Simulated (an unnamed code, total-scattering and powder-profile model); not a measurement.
**KRuCl3: G(r) from the structure**

Space group Pm-3m (no. 221), a = 4.8907 Å.

| site | atom | x | y | z |
| --- | --- | --- | --- | --- |
| 1a | Ru | 0 | 0 | 0 |
| 1b | K | 1/2 | 1/2 | 1/2 |
| 3d | Cl | 1/2 | 0 | 0 |

The structure is made up (other elements in a known structure type) and was relaxed with DFT (PBE) in that symmetry; it need not be stable.

G(r) = 4πr[ρ(r) − ρ₀] is calculated in real space: each pair gives a Gaussian of variance (Ui + Uj)(1 − δ₂/r² + Qbroad²r²) and weight bi bj/⟨b⟩², damped by exp(−(Qdamp r)²/2) and cut at Qmax. Settings: X-ray weights (bi = Z), Uiso Ru 0.0102, K 0.0109, Cl 0.0133 Å², Qmax 24 Å⁻¹, Qdamp 0.02 Å⁻¹, Qbroad 0.01 Å⁻¹, δ₂ 2.5 Å², r up to 20.0 Å.

Q: Where are the maxima of G(r), and which pairs make the first ones?

| maximum (Å) | G (Å⁻²) | heaviest pairs near it |
| --- | --- | --- |
| 2.44 | 3.5 | Ru–Cl 2.445 Å, 6 per Ru on average |
| 3.46 | 2.7 | K–Cl 3.458 Å, 12 per K on average; Cl–Cl 3.458 Å, 8 per Cl on average |
| 4.23 | 1.3 | Ru–K 4.235 Å, 8 per Ru on average |

Weights bi bj/⟨b⟩² an atom pair: Ru–Ru 3.72, Ru–K 1.61, Ru–Cl 1.44, K–K 0.69, K–Cl 0.62, Cl–Cl 0.56.

Maxima of clear prominence from the shortest distance on, r in Å (G in Å⁻²): 2.44 (3.5), 3.46 (2.7), 4.23 (1.3), 4.89 (1.6), 5.47 (3.9), 5.99 (1.7), 6.92 (2.2), 7.34 (2.5), 8.10 (1.3), 9.12 (1.8), 10.11 (2.8), 11.00 (3.4), 12.04 (1.5), 12.48 (2.3), 13.21 (2.9), 14.56 (2.9), 15.64 (4.6), 16.35 (2.0), 17.81 (2.6), 18.33 (1.9), 18.76 (-1.1), 19.16 (0.0), 19.81 (2.0).

```text
 0.90  -0.48   1.05  -0.56   1.20  -0.65   1.35  -0.72
 1.50  -0.81   1.65  -0.89   1.80  -0.96   1.95  -1.06
 2.10  -1.05   2.25  -0.02   2.40   3.17   2.55   1.88
 2.70  -1.02   2.85  -1.51   3.00  -1.58   3.15  -1.27
 3.30   0.70   3.45   2.73   3.60   0.86   3.75  -1.46
 3.90  -1.89   4.05  -0.77   4.20   1.20   4.35   0.18
 4.50  -1.80   4.65  -1.48   4.80   0.86   4.95   1.21
 5.10  -1.03   5.25  -0.37   5.40   3.26   5.55   2.95
 5.70  -0.26   5.85   0.33   6.00   1.66   6.15  -0.45
 6.30  -2.72   6.45  -3.34   6.60  -2.98   6.75  -0.62
 6.90   2.14   7.05   1.01   7.20   1.15   7.35   2.51
 7.50   0.64   7.65  -0.13   7.80  -0.23   7.95  -0.00
 8.10   1.29   8.25  -0.11   8.40  -0.94   8.55  -0.95
 8.70  -0.57   8.85   0.40   9.00   1.13   9.15   1.68
 9.30  -0.97   9.45  -3.83   9.60  -3.99   9.75  -2.54
 9.90  -0.31  10.05   2.46  10.20   2.10  10.35   0.45
10.50  -0.17  10.65   0.30  10.80   1.66  10.95   3.33
11.10   3.11  11.25   1.80  11.40  -0.92  11.55  -3.31
11.70  -4.16  11.85  -1.52  12.00   1.34  12.15   0.98
12.30   1.25  12.45   2.27  12.60   1.64  12.75  -0.93
12.90  -3.02  13.05  -0.23  13.20   2.84  13.35   0.95
13.50  -2.73  13.65  -4.44  13.80  -2.90  13.95  -0.59
14.10   0.46  14.25   0.54  14.40   1.78  14.55   2.84
14.70   1.90  14.85  -0.05  15.00  -0.61  15.15  -1.92
15.30  -2.62  15.45   0.88  15.60   4.40  15.75   3.21
15.90  -0.19  16.05  -1.00  16.20   0.67  16.35   1.99
16.50   0.32  16.65  -3.43  16.80  -5.47  16.95  -3.86
17.10  -0.57  17.25   1.43
```
(pairs of r in Å and G in Å⁻²)

Measured cost: 3.3 s on 4 threads of Arm Neoverse V2, shared host (unnamed code, cell relaxation, PBE, KRuCl3, 5 atoms, k-mesh 5×5×5, cutoff 420 eV).

[Logs are printed without paths, hosts, clocks, repeated set-up lines and the standing remarks that a program may print on its own settings, such as how far it seeks lower states.]

[A formula made up here can match a known compound.]
